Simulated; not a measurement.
## I on Mo(100): change of the work function

Wanted: Δφ(θ) for I/Mo(100), starting from the hollow site.

Main program and level: unnamed code; plane-wave DFT, PBE, built-in PAW, in the first sound run; inputs show where later runs differ.

This is a report of a sequence of runs, with most program output left out.

## (1) Starting point

The cell holds 5 atoms: 5 Mo. Cell: a = 3.150 Å, b = 3.150 Å, c = 24.300 Å, α = 90.0°, β = 90.0°, γ = 90.0°. Vacuum lies along c.

## (2) The clean slab

The bare slab comes first, as the zero from which every change is counted. The two lowest layers are held at bulk places and the upper ones relax. The dipole correction removes the false field that a one-sided slab makes across the periodic vacuum, so each face gets a flat vacuum level of its own.

File input.yaml:

```yaml
crystal:
  lattice:
    - [3.15, 0.0, 0.0]
    - [0.0, 3.15, 0.0]
    - [0.0, 0.0, 24.3]
  atoms:
    - { symbol: Mo, position: [0.0, 0.0, 0.3703703704] }
    - { symbol: Mo, position: [0.5, 0.5, 0.4351851852] }
    - { symbol: Mo, position: [0.0, 0.0, 0.5] }
    - { symbol: Mo, position: [0.5, 0.5, 0.5648148148] }
    - { symbol: Mo, position: [0.0, 0.0, 0.6296296296] }
kpoints:
  mp_grid: { grid: [10, 10, 1] }
hamiltonian:
  xc: pbe
scf:
  occupations: { method: fermi_dirac, width: 0.1 }
  convergence: { dr2_threshold: 1.0e-08 }
efield:
  axis: 3
  dipole_correction: true
  ramp_position: 0.97
  ramp_width: 0.06
relax:
  f_tol: 0.02
  max_steps: 60
  constraints: [{ sites: [0, 1] }]
output:
  write_potential: true
  write_density: true
  volumetric_format: npy
```

Launch:

```console
dft run input.yaml --threads 4 --pin off --max-ram 12288MiB --backend cpu --events-out ev --progress --plain --runs-dir out
```

Wall time 25 s (4 threads of Arm Neoverse V2, shared host); peak memory 0.62 GiB.

Relaxation path:

| step | energy less that of the first step (eV) | largest force component (eV/Å) |
| --- | --- | --- |
| 1 | 0.0000 | 1.2580 |
| 2 | -0.0607 | 1.1238 |
| 3 | -0.1289 | 0.1330 |
| 4 | -0.1300 | 0.0740 |
| 5 | -0.1311 | 0.0029 |

The run keeps the 8 symmetry operations that it works with, so distortions that break them were not tested.

The atoms that moved most (Å):

| atom | dx | dy | dz | length |
| --- | --- | --- | --- | --- |
| Mo5 | 0.000 | 0.000 | -0.148 | 0.148 |
| Mo4 | 0.000 | 0.000 | 0.040 | 0.040 |
| Mo3 | 0.000 | 0.000 | -0.029 | 0.029 |

The relaxed structure:

```xyz
5
Lattice="3.1500 0.0000 0.0000 0.0000 3.1500 0.0000 0.0000 0.0000 24.3000" Properties=species:S:1:pos:R:3
Mo    0.0000    0.0000    9.0000
Mo    1.5750    1.5750   10.5750
Mo    0.0000    0.0000   12.1211
Mo    1.5750    1.5750   13.7654
Mo    0.0000    0.0000   15.1516
```

This step gave:

```yaml
energy_at_zero_smearing: -24775.8792 eV
work_function_upper_face: 3.896 eV
work_function_lower_face: 3.990 eV
dipole_along_the_normal: 0.005145 e·Å
step_between_the_vacuum_levels: -0.09384 eV
```

Running mean over 1.575 Å of the planar mean; the ramp of the sawtooth is left out. Electron's electrostatic potential energy less the Fermi level against z:

```
z (Å)  electron's electrostatic potential energy less the Fermi level (eV)
  3.0                                                                 3.99
  3.5                                                                 3.99
  4.0                                                                 3.99
  4.5                                                                 3.99
  5.0                                                                 3.98
  5.5                                                                 3.96
  6.0                                                                 3.90
  6.5                                                                 3.73
  7.0                                                                 3.24
  7.5                                                                 1.69
  8.0                                                                -2.54
  8.5                                                                -8.21
  9.0                                                                -11.5
  9.5                                                                -12.3
 10.0                                                                -12.5
 10.5                                                                -12.7
 11.0                                                                -13.0
 11.5                                                                -13.1
 12.0                                                                -12.9
 12.5                                                                -12.3
 13.0                                                                -12.1
 13.5                                                                -12.6
 14.0                                                                -14.0
 14.5                                                                -14.5
 15.0                                                                -13.2
 15.5                                                                -9.79
 16.0                                                                -4.27
 16.5                                                                0.745
 17.0                                                                 2.92
 17.5                                                                 3.56
 18.0                                                                 3.78
 18.5                                                                 3.86
 19.0                                                                 3.88
 19.5                                                                 3.89
 20.0                                                                 3.89
 20.5                                                                 3.90
 21.0                                                                 3.90
```

The relaxation took 5 steps and lowered the energy by 0.13 eV; the largest force on the free atoms ends at 0.0029 eV/Å.

The work function of the upper face is 3.90 eV.

## (3) Adsorbate added, k-mesh 5×5×1, coverage 0.25 ML

System of this step: Mo20I (I/Mo(100)). The cell holds 21 atoms: 20 Mo and 1 I. Cell: a = 6.300 Å, b = 6.300 Å, c = 26.274 Å, α = 90.0°, β = 90.0°, γ = 90.0°. Vacuum lies along c.

The clean slab as it ended is repeated in the plane and the adsorbate is set on one face; the cell's size fixes the coverage, and the k-mesh shrinks with it to keep the sampling density about even. Adsorbate and upper layers relax, since the dipole depends on the height.

File input.yaml:

```yaml
crystal:
  lattice:
    - [6.3, 0.0, 0.0]
    - [0.0, 6.3, 0.0]
    - [0.0, 0.0, 26.2737762491]
  atoms:
    - { symbol: Mo, position: [0.0, 0.0, 0.342546877] }
    - { symbol: Mo, position: [0.25, 0.25, 0.4024925804] }
    - { symbol: Mo, position: [0.0, 0.0, 0.4613388047] }
    - { symbol: Mo, position: [0.25, 0.25, 0.5239220615] }
    - { symbol: Mo, position: [0.0, 0.0, 0.5766817405] }
    - { symbol: Mo, position: [0.0, 0.5, 0.342546877] }
    - { symbol: Mo, position: [0.25, 0.75, 0.4024925804] }
    - { symbol: Mo, position: [0.0, 0.5, 0.4613388047] }
    - { symbol: Mo, position: [0.25, 0.75, 0.5239220615] }
    - { symbol: Mo, position: [0.0, 0.5, 0.5766817405] }
    - { symbol: Mo, position: [0.5, 0.0, 0.342546877] }
    - { symbol: Mo, position: [0.75, 0.25, 0.4024925804] }
    - { symbol: Mo, position: [0.5, 0.0, 0.4613388047] }
    - { symbol: Mo, position: [0.75, 0.25, 0.5239220615] }
    - { symbol: Mo, position: [0.5, 0.0, 0.5766817405] }
    - { symbol: Mo, position: [0.5, 0.5, 0.342546877] }
    - { symbol: Mo, position: [0.75, 0.75, 0.4024925804] }
    - { symbol: Mo, position: [0.5, 0.5, 0.4613388047] }
    - { symbol: Mo, position: [0.75, 0.75, 0.5239220615] }
    - { symbol: Mo, position: [0.5, 0.5, 0.5766817405] }
    - { symbol: I, position: [0.25, 0.25, 0.657453123] }
kpoints:
  mp_grid: { grid: [5, 5, 1] }
hamiltonian:
  xc: pbe
scf:
  occupations: { method: fermi_dirac, width: 0.1 }
  convergence: { dr2_threshold: 1.0e-08 }
efield:
  axis: 3
  dipole_correction: true
  ramp_position: 0.97
  ramp_width: 0.06
relax:
  f_tol: 0.02
  max_steps: 60
  constraints: [{ sites: [0, 1, 5, 6, 10, 11, 15, 16] }]
output:
  bader: true
  dos: { projected: true, e_range: [-8, 4] }
  write_potential: true
  write_density: true
  volumetric_format: npy
  elf: true
```

It took 4.6 min on 4 threads; peak memory 4 GiB.

Relaxation path:

| step | energy less that of the first step (eV) | largest force component (eV/Å) |
| --- | --- | --- |
| 1 | 0.0000 | 0.7802 |
| 2 | -0.1638 | 0.9447 |
| 3 | -0.2217 | 0.2687 |
| 4 | -0.2270 | 0.1247 |
| 5 | -0.2288 | 0.0285 |
| 6 | -0.2289 | 0.0035 |

Forces are held to the 8 operations that the run works with; a distortion that breaks them can't arise in this run.

The atoms that moved most (Å):

```
atom      dx      dy      dz  length
 Mo5   0.095   0.095   0.042   0.141
Mo15  -0.095   0.095   0.042   0.141
Mo10   0.095  -0.095   0.042   0.141
Mo20  -0.095  -0.095   0.042   0.141
 Mo4   0.000   0.000  -0.100   0.100
Mo19   0.000   0.000   0.041   0.041
Mo18   0.015   0.015   0.006   0.022
Mo13   0.015  -0.015   0.006   0.022
```

Final coordinates:

```
Mo I
1.0
     6.30000    0.00000    0.00000
     0.00000    6.30000    0.00000
     0.00000    0.00000   26.27378
Mo I
20 1
Direct
  0.00000 0.00000 0.34255
  0.25000 0.25000 0.40249
  0.99758 0.99758 0.46158
  0.25000 0.25000 0.52012
  0.01507 0.01507 0.57829
  0.00000 0.50000 0.34255
  0.25000 0.75000 0.40249
  0.99758 0.50242 0.46158
  0.25000 0.75000 0.52372
  0.01507 0.48493 0.57829
  0.50000 0.00000 0.34255
  0.75000 0.25000 0.40249
  0.50242 0.99758 0.46158
  0.75000 0.25000 0.52372
  0.48493 0.01507 0.57829
  0.50000 0.50000 0.34255
  0.75000 0.75000 0.40249
  0.50242 0.50242 0.46158
  0.75000 0.75000 0.52547
  0.48493 0.48493 0.57829
  0.25000 0.25000 0.65701
```

Numbers from this step:

```yaml
energy_at_zero_smearing: -106619.2090 eV
work_function_upper_face: 3.942 eV
work_function_lower_face: 3.989 eV
dipole_along_the_normal: 0.01036 e·Å
step_between_the_vacuum_levels: -0.04721 eV
```

Running mean over 1.575 Å of the planar mean; the ramp of the sawtooth is left out. Electron's electrostatic potential energy less the Fermi level against z:

z (Å), electron's electrostatic potential energy less the Fermi level (eV) and a bar from the least value:
```
      3.5        4.0 ##############################
      4.0        4.0 ##############################
      4.5        4.0 ##############################
      5.0        4.0 ##############################
      5.5        4.0 ##############################
      6.0        3.9 ##############################
      6.5        3.7 ##############################
      7.0        3.3 #############################
      7.5        1.7 ##########################
      8.0       -2.5 ###################
      8.5       -8.2 ##########
      9.0      -11.5 ####
      9.5      -12.3 ###
     10.0      -12.5 ##
     10.5      -12.7 ##
     11.0      -13.0 ##
     11.5      -13.1 #
     12.0      -12.9 ##
     12.5      -12.5 ##
     13.0      -12.3 ###
     13.5      -12.6 ##
     14.0      -13.5 #
     14.5      -13.9 
     15.0      -13.0 ##
     15.5      -10.3 ######
     16.0       -5.5 ##############
     16.5       -0.9 ######################
     17.0        0.9 #########################
     17.5        1.5 ##########################
     18.0        2.3 ###########################
     18.5        3.1 ############################
     19.0        3.7 #############################
     19.5        3.9 ##############################
     20.0        3.9 ##############################
     20.5        3.9 ##############################
     21.0        3.9 ##############################
     21.5        3.9 ##############################
     22.0        3.9 ##############################
     22.5        3.9 ##############################
     23.0        3.9 ##############################
```

The density of states has structure finer than the step of the table below, so its rows give means over 0.5 eV, whole bins alone (the curve runs from -8 to 1.8 eV). Peaks (eV: height): -4.24: 49.0, -2.86: 56.0, -2.74: 51.8, -2.41: 57.0, -0.72: 47.0, 0.09: 50.3, 1.50: 47.5.

Table of density of states by energy, zero at the Fermi level; means over each step:

| energy (eV) | density of states (states/eV a cell) |
| --- | --- |
| -7.0 | 0 |
| -6.5 | 0.574 |
| -6.0 | 1.67 |
| -5.5 | 2.77 |
| -5.0 | 10.7 |
| -4.5 | 24.0 |
| -4.0 | 19.0 |
| -3.5 | 28.5 |
| -3.0 | 28.0 |
| -2.5 | 23.9 |
| -2.0 | 29.7 |
| -1.5 | 23.4 |
| -1.0 | 22.4 |
| -0.5 | 21.7 |
| 0.0 | 24.8 |
| 0.5 | 18.2 |
| 1.0 | 26.2 |
| 1.5 | 33.7 |

Projected DOS per atom over height of the atomic layer and energy from the Fermi level. Layers: Mo4 Mo4 Mo4 Mo4 Mo4 I from below.

Ten even steps from '_' (0.00 states/eV) to '@' (4.17 states/eV), each cell a mean:
```
====------__
==----::::__
--..::..::__
==..::..--__
==......::__
++....::==__
--......--__
::::::::::__
----::----..
::--::--::..
::==--==::..
--====----..
..::::::..__
..--==::..--
__::--::..@@
__________++
__________..
____________
____________
____________
____________
____________
```
Columns: height of the atomic layer (Å) from 9 to 17.3 (not evenly spaced); rows upwards: energy from the Fermi level (eV) from -7.96 to 1.75.

Electrostatic potential energy in the ca plane at fractional y = 0.250, with atoms of Mo and I within 0.2 Å of it. With pseudopotentials it is smooth inside the atoms' cores, unlike the true potential.

Values in eV, 9 rows by 16 columns, each cell a mean:
```
  6   4  -5   3   4  -5   1   5   7   7   8   8   8   8   8   8
  8  -9 -55 -12  -2 -51 -23   7   8   8   8   8   8   8   8   8
  8 -12 -62 -15  -3 -58 -28   7   8   8   8   8   8   8   8   8
  6   2 -14   1   4 -12  -2   6   7   8   8   8   8   8   8   8
  5   5   3   5   5   3   4   4   5   4   7   8   8   8   8   8
  7  -1 -29  -3   1 -28  -6   4  -7 -11   3   8   8   8   8   8
  8 -14 -66 -18  -9 -64 -25   5  -8   1  -3   8   8   8   8   8
  7  -4 -41  -6  -2 -40 -11   4  -9 -10   1   8   8   8   8   8
  5   5   1   4   4   1   3   4   3   1   7   8   8   8   8   8
```
Columns run along c (16.0 Å, from fractional 0.31 to 0.92 of the cell; values clipped at the 3rd and 97th percentile), rows up along a (6.3 Å). Atoms in or near the plane, at fractional coordinates: Mo at (0.40, 0.25), Mo at (0.52, 0.25), Mo at (0.40, 0.75), Mo at (0.52, 0.75), I at (0.66, 0.25).

ELF in the ca plane at fractional y = 0.250, with atoms of Mo and I within 0.2 Å of it. It is the smooth field of the valence electrons, not physical close to the nuclei.

Ten even steps from '0' (0.00) to '9' (0.79), each cell a mean:
```
44455322455554323455443334432100000000000000
44553333335543333345543211100000000000000000
45533788634534788534553210000000000000000000
45423867832425867722553210000000000000000000
45423867832425867723553210000000000000000000
45533788634534788534553210000000000000000000
44553333335543333345543211110000000000000000
44455322455554323455443334432100000000000000
44455434555455434554434578876421000000000000
44554222345553212455335888999742100000000000
44543566434533565344337776799963100000000000
45423888733426878523346643589974200000000000
45424856832326748622246535379984200000000000
45423888733426888523346643589974200000000000
44543466434533565344337777799963100000000000
44554222345553222454335888999742100000000000
44455434555455434554434578876421000000000000
```
Columns run along c (16.0 Å, from fractional 0.31 to 0.92 of the cell), rows up along a (6.3 Å). Atoms in or near the plane, at fractional coordinates: Mo at (0.40, 0.25), Mo at (0.52, 0.25), Mo at (0.40, 0.75), Mo at (0.52, 0.75), I at (0.66, 0.25).

Valence density in the ca plane at fractional y = 0.250, with atoms of Mo and I within 0.2 Å of it. It is the smooth field of the valence electrons, not physical close to the nuclei.

Ten steps, logarithmic in the rise over the least value, from '0' (0 e/Å³) to '9' (17 e/Å³), each cell a mean:
```
11112222221111222222111000000000000000000000
01112333322122343321110000000000000000000000
01123566532123666421110000000000000000000000
01124677632124777631100000000000000000000000
01124677632124777631100000000000000000000000
01113566532123566421110000000000000000000000
01112333322122333222110000000000000000000000
11112222221111222222111000000000000000000000
11111111111111112222111111100000000000000000
11112222221122222222111222211000000000000000
01112455422223555321112345431000000000000000
01123677632225777521113589742100000000000000
01124777642225777521113699852100000000000000
01123677632225777521112588742100000000000000
01112455422223555322112345431000000000000000
11112222221122222222111222211000000000000000
11111111111111112222111111100000000000000000
```
Columns run along c (16.0 Å, from fractional 0.31 to 0.92 of the cell), rows up along a (6.3 Å). Atoms in or near the plane, at fractional coordinates: Mo at (0.40, 0.25), Mo at (0.52, 0.25), Mo at (0.40, 0.75), Mo at (0.52, 0.75), I at (0.66, 0.25).

The relaxation took 6 steps and lowered the energy by 0.23 eV; the largest force on the free atoms ends at 0.0035 eV/Å.

By hand: a sheet of dipoles makes a step −p/(ε₀A) in the electron's potential. With e/ε₀ = 180.95 V·Å, p = 0.01036 e·Å and A = 39.69 Å², that is −180.95 × (0.01036) / 39.69 = -0.047 eV, and the two vacuum levels of the run differ by -0.047 eV.

The covered face has 3.94 eV, +0.05 eV against the clean one; the bare back face has moved by -0.00 eV, a measure of how thin the slab is.

(Part 1 of 2 ends here.)

[Logs are printed without paths, hosts, clocks, repeated set-up lines and the standing remarks that a program may print on its own settings, such as how far it seeks lower states.]

[Hosts, paths, dates, database ids (printed as entryN), source tags and the programs' standing remarks are cut or masked in the printed files.]

[Maps of the electrostatic potential energy from the program leave out the sawtooth potential of an applied field or a dipole correction, so their vacuum need not be flat; planar profiles and work functions include it.]

[The density of states shown here was stored with 400 of the rows of the run's finer table, so its peaks can read low, often by over a quarter, or be missed, and its means over a window can be off by a tenth or more.]
